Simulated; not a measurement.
# Photoemission of C(111) with SH on 25 % of the top atoms and H on the rest, part 2 of 4

Aim: core-level components, unfolded bands and work function of C(111) with SH on 25 % of the top atoms and H on the rest.

DFT, PBE, plane-wave PAW, scalar-relativistic; PAW set soft_1.

So far, gap on the k-mesh (eV): step 2 (relaxing the atoms) 2.87.

## (3) Bands by layer

The main run: bands along the zone's path, each state's share in the top and middle regions, the DOS and the planar potential. The cell holds 4 small cells, so the bands are unfolded.

The input, input.yaml:

```yaml
crystal:
  lattice:
    - [5.044499777, 0.0, 0.0]
    - [2.5222498885, 4.3686649563, 0.0]
    - [0.0, 0.0, 21.8036689229]
  atoms:
    - { symbol: H, position: [0.2745797135, -0.1379911813, 0.6849435576] }
    - { symbol: S, position: [-0.0276291347, 0.0138362714, 0.6721738952] }
    - { symbol: H, position: [0.5042218203, 0.0019955776, 0.6338932489] }
    - { symbol: H, position: [-5.1129e-06, 0.5000684872, 0.6338404442] }
    - { symbol: H, position: [0.5041434845, 0.4936756431, 0.6338846789] }
    - { symbol: C, position: [-0.0004531133, 0.0001094114, 0.585238225] }
    - { symbol: C, position: [0.5006104055, 0.0003891305, 0.5833511687] }
    - { symbol: C, position: [0.0004315694, 0.4997584454, 0.5833485165] }
    - { symbol: C, position: [0.5006984086, 0.4988094538, 0.5833422317] }
    - { symbol: C, position: [0.8337808074, 0.3334489674, 0.5613703068] }
    - { symbol: C, position: [0.3333452118, 0.3332577072, 0.5607033913] }
    - { symbol: C, position: [0.8336666062, 0.832656171, 0.561327835] }
    - { symbol: C, position: [0.3338033082, 0.8330161602, 0.5620944641] }
    - { symbol: C, position: [0.8339822487, 0.3319811981, 0.490092941] }
    - { symbol: C, position: [0.3334872832, 0.3332211846, 0.4898604369] }
    - { symbol: C, position: [0.8339763253, 0.8338830501, 0.4900604579] }
    - { symbol: C, position: [0.3318488549, 0.833982606, 0.4903028203] }
    - { symbol: C, position: [0.1666534624, 0.166555964, 0.4664289481] }
    - { symbol: C, position: [0.6667861001, 0.1665537372, 0.4663440176] }
    - { symbol: C, position: [0.166645121, 0.6666789494, 0.4664203085] }
    - { symbol: C, position: [0.6665845564, 0.6666186649, 0.4668082957] }
    - { symbol: C, position: [0.166666667, 0.166666667, 0.395568844] }
    - { symbol: C, position: [0.666666667, 0.166666667, 0.395568844] }
    - { symbol: C, position: [0.166666667, 0.666666667, 0.395568844] }
    - { symbol: C, position: [0.666666667, 0.666666667, 0.395568844] }
    - { symbol: C, position: [0.0, 0.0, 0.371955749] }
    - { symbol: C, position: [0.5, 0.0, 0.371955749] }
    - { symbol: C, position: [0.0, 0.5, 0.371955749] }
    - { symbol: C, position: [0.5, 0.5, 0.371955749] }
    - { symbol: H, position: [0.0, 0.0, 0.321046885] }
    - { symbol: H, position: [0.5, 0.0, 0.321046885] }
    - { symbol: H, position: [0.0, 0.5, 0.321046885] }
    - { symbol: H, position: [0.5, 0.5, 0.321046885] }
kpoints:
  mp_grid: { grid: [6, 6, 1] }
scf:
  occupations: { method: fermi_dirac, width: 0.02 }
  n_extra_bands: 23
hamiltonian:
  xc: pbe
  pseudopotentials: { kind: paw, paw: { folder: soft_1 } }
output:
  forces: true
  write_potential: true
  volumetric_format: []
  dos:
    projected:
      site_lists:
        adsorbate: [1, 0, 2, 3, 4]
        layer_1: [5, 6, 7, 8]
        layer_2: [9, 10, 11, 12]
        layer_3: [13, 14, 15, 16]
        middle: [17, 18, 19, 20]
        other_layers: [21, 22, 23, 24, 25, 26, 27, 28, 29, 30, 31, 32]
    de: 0.05
    e_range: [-30, 12]
    method: { smearing: { sigma: 0.12, scheme: gaussian } }
  eigenstates:
    kpoints:
      - [0.33333333, -0.33333333, 0.0]
      - [0.25, -0.375, 0.0]
      - [0.16666667, -0.41666667, 0.0]
      - [0.08333333, -0.45833333, 0.0]
      - [0.0, 0.5, 0.0]
      - [-0.08333333, 0.45833333, 0.0]
      # [... 29 more points ...]
      - [0.25, 0.5, 0.0]
      - [0.29166667, -0.41666667, 0.0]
    e_range: [-8.0, 6.0]
    unfold:
      supercell_matrix: [[2, 0, 0], [0, 2, 0], [0, 0, 1]]
      layers:
        axis: 3
        edges: [0.137592, 0.423399, 0.423499, 0.577572, 0.577672, 0.868396]
efield:
  axis: 3
  dipole_correction: true
```

Launch:

```console
$ dft run input.yaml --threads 4 --pin off --max-ram 11264MiB --backend cpu --events-out ev --progress --plain --runs-dir out
```

Numbers of over 12 decimals in the logs are rounded to 6 here.

The program printed:

```text
[...]
Crystal: 33 atoms, lattice volume = 480.503 Å³
Basis set: ecut = 420 eV, 9499 PW (Γ), exchange–correlation on 72×72×300 points (8 copies of the dense FFT grid, shifted against one another)
Bands: 78, of which v1, the nominal top of the filled ones, is band 55 counted from 1 (54 counted from 0)
Symmetry: 1 space group operations
[...]
k-points: 20 of 36 (time reversal used)
[...]
SCF iter   1: F=—  HF=-7061.527089 eV  |F-HF|=—  |Δ(HF+E_count)|=         —  Δρ=8.58e-2  dr2=3.37e1  ethr=3.10e-3  p=0.000 e·Å  D=1.36e-6 V/Å  ΔV_dip=-0.00 eV  dr2_dipole=1.24e-2  V_vac-E_F(+/−)=6.11/6.11 eV  ⟨swp⟩=9.6  Hψ=10151  notcnv=0  defer=114
[...]
SCF iter  10: F=-7050.272346 eV  HF=-7050.272346 eV  |F-HF|=7.28e-9  |Δ(HF+E_count)|=   2.66e-7  Δρ=2.60e-6  dr2=3.46e-8  ethr=9.09e-11  p=-0.133 e·Å  D=-5.02e-2 V/Å  ΔV_dip=1.09 eV  dr2_dipole=8.06e-12  V_vac-E_F(+/−)=3.35/2.25 eV  ⟨swp⟩=40.4  Hψ=23235  notcnv=0
SCF 1 converged in 10 iterations: F = -7050.272346 eV  dr2 = 3.46e-8
[...]
NSCF: frozen V_eff on 37 k-points
efield: sawtooth ramp at fractional position 0.9530 (kept from the solve that this one continues, or follows in the run), width 0.1000; the density the first Hamiltonian is built on has a dipole p = -0.133 e·Å; the dipole correction subtracts the counter field D = -5.02e-2 V/Å, which shifts the + side's vacuum level by +1.09 eV against the − side's; the planar-averaged density in the ramp window peaks in size at 5.5e-6 e/Å³
[...]
SCF converged after 10 iterations
Free energy (F): -7050.272346 eV
[...]
Internal energy: -7050.272346 eV  (E = F + TS)
E sigma→0 (E₀):  -7050.272346 eV
Fermi energy:    2.755706 eV
Dipole field:    D = -0.050185 V/Å  (p = -0.133262 e·Å, saw-weighted, corrected)
Work function:   Φ+ = 3.3485 eV   Φ− = 2.2543 eV
[...]
--- Forces (eV/Å), atoms counted from 1 ---
  atom   1  H     -0.00043559     0.00013059     0.00271801
  atom   2  S     -0.00064756    -0.00150524    -0.00297246
  atom   3  H     -0.00132297     0.00072863    -0.00102201
  atom   4  H      0.00031704    -0.00025623     0.00054469
  atom   5  H     -0.00047713    -0.00016165     0.00095565
  atom   6  C     -0.00571362     0.00611879    -0.00588312
  atom   7  C      0.00797696    -0.01139456    -0.00258606
  atom   8  C     -0.01093366     0.00241512     0.00465923
  atom   9  C      0.00451050     0.00207738     0.00970297
  atom  10  C      0.00400450    -0.00628574    -0.00964244
  atom  11  C     -0.00284967     0.00594353    -0.00471513
  atom  12  C      0.01855757    -0.00093780     0.01386309
  atom  13  C     -0.01240195     0.00575179    -0.00467221
  atom  14  C      0.00130336     0.00471204    -0.01018453
  atom  15  C     -0.00048568    -0.00809379    -0.00344604
  atom  16  C     -0.00837397     0.00277317     0.00677810
  atom  17  C      0.01042473     0.00226314    -0.00153170
  atom  18  C     -0.00084372    -0.00041119     0.00333735
  atom  19  C      0.00052253     0.00066864     0.00059924
  atom  20  C      0.00138118     0.00168678     0.00498972
  atom  21  C      0.00164623     0.00271205    -0.00299391
  atom  22  C     -0.01880407    -0.03876375    -0.91498148
  atom  23  C      0.02102293    -0.01198512    -0.94600929
  atom  24  C      0.02351934     0.03093187    -0.91901184
  atom  25  C     -0.03150985     0.01185758    -0.78016939
  atom  26  C     -0.00051280     0.00047488     0.74488507
  atom  27  C      0.00021130     0.00342464     0.78308587
  atom  28  C      0.00320374    -0.00209759     0.80925483
  atom  29  C     -0.00265060    -0.00205012     0.78051485
  atom  30  H      0.00024517    -0.00044977     0.10856228
  atom  31  H     -0.00005117    -0.00362137     0.11092467
  atom  32  H     -0.00348561     0.00183065     0.11366999
  atom  33  H      0.00266433     0.00150612     0.11071578
  max |Σ_I F_I| component: 6.02e-5 eV/Å
--- Band table (eV; the first three rows and the last of 20) ---
  k-point 0: bands = [... 51 lower, 0.2524, 0.3086, 1.3061, 1.3153, 4.1863, 4.7344, 5.2845, 5.7475, ... 19 higher]
  k-point 1: bands = [... 51 lower, -0.0632, 0.1251, 0.6143, 1.0496, 4.3582, 4.9109, 5.2950, 5.9289, ... 19 higher]
  k-point 2: bands = [... 51 lower, -0.7991, -0.3598, 0.2793, 0.4113, 4.8524, 5.2016, 5.3727, 6.4055, ... 19 higher]
  k-point 19: bands = [... 51 lower, -0.6482, -0.4075, -0.3495, 0.3212, 5.1885, 5.5414, 5.6199, 5.6413, ... 19 higher]
```

Elapsed: 3.1 min, on 4 threads of Intel Xeon at 2.50GHz (Skylake/Cascade Lake), shared host; peak memory 1.9 GiB; 10 min of CPU time.

The column dr2 measures how far the density is from self-consistency, as an energy; F and HF (Harris–Foulkes) agree once it is small.

Numbers from this step:

```yaml
fermi_energy: 2.756 eV
zero_of_energy: valence-band maximum
share_of_occupied_states_in_no_projected_shell: 0.0039 of the occupied states in the window
```

A(k,E), total over k along the path and E. Zero: valence-band maximum.

Ten even steps from '0' (0.01 eV⁻¹) to '9' (3.45 eV⁻¹), each cell a mean:
```
434423667679997434654444322334
001220133323333465413443432100
000022134243334334333246421110
000002302422222442243210000000
111111131124443212420000000011
000000125443334344111111111100
000000000244444310000000000000
000000000001220000000000000000
000000000000000000000000000000
000000000000000000000000000000
000000000000000000000000000000
000000000003751000000000000000
000000000155235310000000000000
000000013467996442000000000000
000001334676757746410000000000
000013125656466442364100000000
000220154351002553314777520000
013211644520001256343111354310
242336565511111354633454324442
874234444222222234345433431258
532353233100000022322566565255
122432331000000003221210236720
```
Columns: k along the path (Å⁻¹) from 0 to 3.93; rows upwards: E (eV) from -6.26 to 7.14.

A(k,E), top over k along the path and E. Zero: valence-band maximum.

Ten even steps from '_' (0.01 eV⁻¹) to '@' (1.07 eV⁻¹), each cell a mean:
```
------==--==++**++====++++++==--::==++++::::::--::::::::----
__............::----::::::::::--======::..::--::::::::....__
::::........--==----==------====::::::..::::--====----::::::
______________..::::..::::::::::--==--::::....______________
--------::::::::==::..........::==--::--..__________..::----
::::::::::::::--==%%@@##++**@@%%==--::::--==------====--::::
____________________..==**++::..____________......__________
____________________________________________________________
____________________________________________________________
____________________________________________________________
____________________________________________________________
______________________..::::________________________________
____________________..::....::..____________________________
::::::::......::::::--++****--::::........................::
__________..::..::--====----====::--::______________________
________....__..::--::::....::::::....--::__________________
______....____::::..::..____..::::::::..::==------..________
..::--::::::==------..________..::--::==::........::----::..
::--::::::==------::..........::--::--::--==++++==--------::
++==--::::::--::::::::::::::::::::::::::--------==--::::--==
==::::::--::::::....__............::::::::--======++==..--==
..::..::::..::..__________________......__....__....==++::__
```
Columns: k along the path (Å⁻¹) from 0 to 3.93; rows upwards: E (eV) from -6.26 to 7.14.

A(k,E), middle over k along the path and E. Zero: valence-band maximum.

Ten even steps from '_' (0.00 eV⁻¹) to '@' (1.68 eV⁻¹), each cell a mean:
```
::::::::....::--++++**%%@@@@**::......::--::::::::......::::
____________________..........::--::....::----::==--..______
__________________________________..::--..::==**==....______
______________________________________..::::..______________
____________________________________________________________
________________________....________________________________
____________________________________________________________
____________________________________________________________
____________________________________________________________
____________________________________________________________
____________________________________________________________
______________________==##**..______________________________
__________________..++++::--**==..__________________________
______________..--==++**####++====::________________________
__________..----==******%%******==**++..____________________
________::--..::++++++@@**@@%%==--::--##++..________________
______--::__..++==--##..__..--****::::..==##%%##**::________
____--..__..++====++::______::--++##::--::......--++==::____
::--::::::++++++++**..________======##--::----::..::--====::
@@**==..--====--++::..........::------++**--::::::::..::==@@
--::::--++--::----..____________--..::::::**####==----::==--
__::..--::..::==..________________==..::__....__--==++**..__
```
Columns: k along the path (Å⁻¹) from 0 to 3.93; rows upwards: E (eV) from -6.26 to 7.14.

A(k,E), bottom over k along the path and E. Zero: valence-band maximum.

Ten even steps from '0' (0.00 eV⁻¹) to '9' (1.41 eV⁻¹), each cell a mean:
```
545511334445654212334444322345
000350021112222232214532321100
000035011111111112234223210000
000004600110111110263100000000
000000261012221003720000000000
000000027300000166000000000000
000000000575347720000000000000
000000000012431000000000000000
000000000000000000000000000000
000000000000000000000000000000
000000000000000000000000000000
000000000003641000000000000000
000000000144234200000000000000
000000002357995431000000000000
000000223575446734300000000000
000012024533224342253100000000
000110043220001433312555410000
002101534310000134243111232100
122225455310001243433444213331
654134333222222223223333431146
532343232000000012211233365255
022431320000000002220110125610
```
Columns: k along the path (Å⁻¹) from 0 to 3.93; rows upwards: E (eV) from -6.26 to 7.14.

Peaks of A(k,E) at the labelled points: for each region the eleven nearest the zero at most, each over 6 % of that point's highest, less those above the energy where the solved bands run out; weight and spread sum the levels within three half widths or 0.3 eV, so near peaks share levels. Peaks of the spectral function, the first 40 of 110 rows:

| point | weight on | E (eV) | A (1/eV) | weight near the peak | rms spread of levels (eV) |
| --- | --- | --- | --- | --- | --- |
| K | total | -5.5 | 2.549 | 0.695 | 0 |
| K | total | -5.14 | 2.959 | 1.869 | 0.114 |
| K | total | -4.92 | 4.693 | 2.467 | 0.142 |
| K | total | -4.48 | 2.89 | 1.378 | 0.154 |
| K | total | -3.42 | 0.551 | 0.153 | 0.027 |
| K | total | -1 | 0.793 | 0.245 | 0 |
| K | total | 3.88 | 0.697 | 0.208 | 0 |
| K | total | 4.5 | 1.131 | 0.345 | 0 |
| K | total | 5.58 | 0.748 | 0.224 | 0 |
| K | total | 6.62 | 0.681 | 0.202 | 0.089 |
| K | top | -5.5 | 0.914 | 0.269 | 0 |
| K | top | -5.16 | 0.533 | 0.225 | 0.117 |
| K | top | -4.78 | 0.607 | 0.478 | 0.193 |
| K | top | -4.48 | 0.882 | 0.387 | 0.15 |
| K | top | -3.86 | 0.117 | 0.037 | 0.145 |
| K | top | -3.42 | 0.443 | 0.135 | 0.028 |
| K | top | -1.92 | 0.176 | 0.07 | 0.09 |
| K | top | -1 | 0.743 | 0.231 | 0 |
| K | top | 3.88 | 0.624 | 0.187 | 0 |
| K | top | 4.5 | 0.958 | 0.294 | 0 |
| K | top | 5.58 | 0.601 | 0.183 | 0 |
| K | middle | -5.5 | 0.654 | 0.16 | 0 |
| K | middle | -4.92 | 2.606 | 1.266 | 0.124 |
| K | middle | -4.48 | 1.092 | 0.623 | 0.155 |
| K | middle | 4.5 | 0.157 | 0.048 | 0 |
| K | bottom | -5.5 | 0.98 | 0.266 | 0 |
| K | bottom | -5.16 | 1.345 | 0.736 | 0.122 |
| K | bottom | -4.92 | 1.526 | 0.854 | 0.145 |
| K | bottom | -4.48 | 0.915 | 0.368 | 0.14 |
| Γ | total | -4.88 | 1.916 | 0.714 | 0.078 |
| Γ | total | -4.26 | 0.514 | 0.284 | 0.112 |
| Γ | total | -4.06 | 0.684 | 0.284 | 0.112 |
| Γ | total | -2 | 6.441 | 1.982 | 0.004 |
| Γ | total | -1.38 | 4.351 | 1.168 | 0.002 |
| Γ | total | -1.04 | 5.924 | 1.866 | 0.028 |
| Γ | total | 0 | 6.412 | 1.991 | 0.005 |
| Γ | total | 2.88 | 3.225 | 0.983 | 0 |
| Γ | total | 3.42 | 2.237 | 0.635 | 0 |
| Γ | total | 3.96 | 2.013 | 0.554 | 0 |
| Γ | total | 4.44 | 3.183 | 0.952 | 0 |

The DOS has structure finer than the step of the table below, so its rows give means over 1 eV, whole bins alone (the curve runs from -22.3 to 7.62 eV). Peaks (eV: height): total -6.1: 13.0, -4.8: 15.7, -4.3: 14.3, 6.6: 14.0; C 2p -6.1: 11.1, -4.8: 13.2, -4.3: 11.5, -2.9: 9.84; C 2s -15.9: 3.45, -15.6: 3.52, -14.6: 4.70, -10.0: 3.44; H 1s -5.1: 1.43, -4.3: 1.82, 4.0: 2.03, 5.8: 1.33; S 3p -5.3: 0.682, -3.6: 1.01, -1.1: 2.83, 3.9: 2.41.

Table of DOS by E, zero at the valence-band maximum; means over each step; values in states/eV/cell:

| E (eV) | total | C 2p | C 2s | H 1s | S 3p | S 3s |
| --- | --- | --- | --- | --- | --- | --- |
| -21 | 0.0349 | 0.00340 | 0.0300 | 0.00116 | 7.8e-5 | 5.3e-5 |
| -20 | 1.04 | 0.200 | 0.799 | 0.0265 | 0.00197 | 0.00152 |
| -19 | 1.67 | 0.487 | 1.11 | 0.0496 | 0.00432 | 0.00519 |
| -18 | 2.56 | 0.867 | 1.57 | 0.0755 | 0.00760 | 0.0128 |
| -17 | 2.99 | 1.10 | 1.75 | 0.0844 | 0.00874 | 0.0253 |
| -16 | 4.51 | 1.68 | 2.57 | 0.142 | 0.0142 | 0.0676 |
| -15 | 4.23 | 1.58 | 2.37 | 0.132 | 0.0118 | 0.112 |
| -14 | 3.89 | 1.41 | 1.88 | 0.198 | 0.0142 | 0.370 |
| -13 | 4.13 | 1.60 | 1.66 | 0.310 | 0.0164 | 0.524 |
| -12 | 3.83 | 2.25 | 1.31 | 0.182 | 0.00833 | 0.0530 |
| -11 | 6.09 | 3.83 | 1.75 | 0.327 | 0.0310 | 0.103 |
| -10 | 4.93 | 3.05 | 1.49 | 0.273 | 0.0351 | 0.0485 |
| -9 | 2.60 | 1.73 | 0.686 | 0.149 | 0.0153 | 0.00505 |
| -8 | 8.42 | 6.31 | 1.10 | 0.752 | 0.152 | 0.0358 |
| -7 | 7.23 | 5.67 | 0.770 | 0.544 | 0.180 | 0.0218 |
| -6 | 9.84 | 8.23 | 0.624 | 0.628 | 0.275 | 0.0340 |
| -5 | 11.1 | 8.83 | 0.566 | 1.10 | 0.482 | 0.0745 |
| -4 | 11.3 | 9.03 | 0.391 | 0.941 | 0.714 | 0.128 |
| -3 | 8.83 | 7.78 | 0.175 | 0.397 | 0.405 | 0.0453 |
| -2 | 6.12 | 5.16 | 0.108 | 0.352 | 0.477 | 0.00749 |
| -1 | 4.26 | 2.53 | 0.0699 | 0.138 | 1.49 | 0.00246 |
| 0 | 0.451 | 0.446 | 4.0e-4 | 1.8e-4 | 0.00281 | 2.5e-5 |
| 1 | 0 | 0 | 0 | 0 | 0 | 0 |
| 2 | 0 | 0 | 0 | 0 | 0 | 0 |
| 3 | 0.903 | 0.117 | 0.0424 | 0.190 | 0.0270 | 0.00878 |
| 4 | 4.94 | 0.933 | 0.347 | 1.00 | 0.970 | 0.148 |
| 5 | 4.41 | 0.743 | 0.466 | 0.665 | 0.101 | 0.0360 |
| 6 | 8.44 | 2.30 | 1.38 | 0.790 | 0.0713 | 0.0224 |
| 7 | 12.6 | 4.60 | 1.62 | 0.835 | 0.0812 | 0.0272 |

(Part 2 of 4 ends here.)

[Logs are printed without paths, hosts, clocks, repeated set-up lines and the standing remarks that a program may print on its own settings, such as how far it seeks lower states.]

[Hosts, paths, dates, database ids (printed as entryN), source tags and the programs' standing remarks are cut or masked in the printed files.]

[Maps of the electrostatic potential energy from the program leave out the sawtooth potential of an applied field or a dipole correction, so their vacuum need not be flat; work functions include it.]
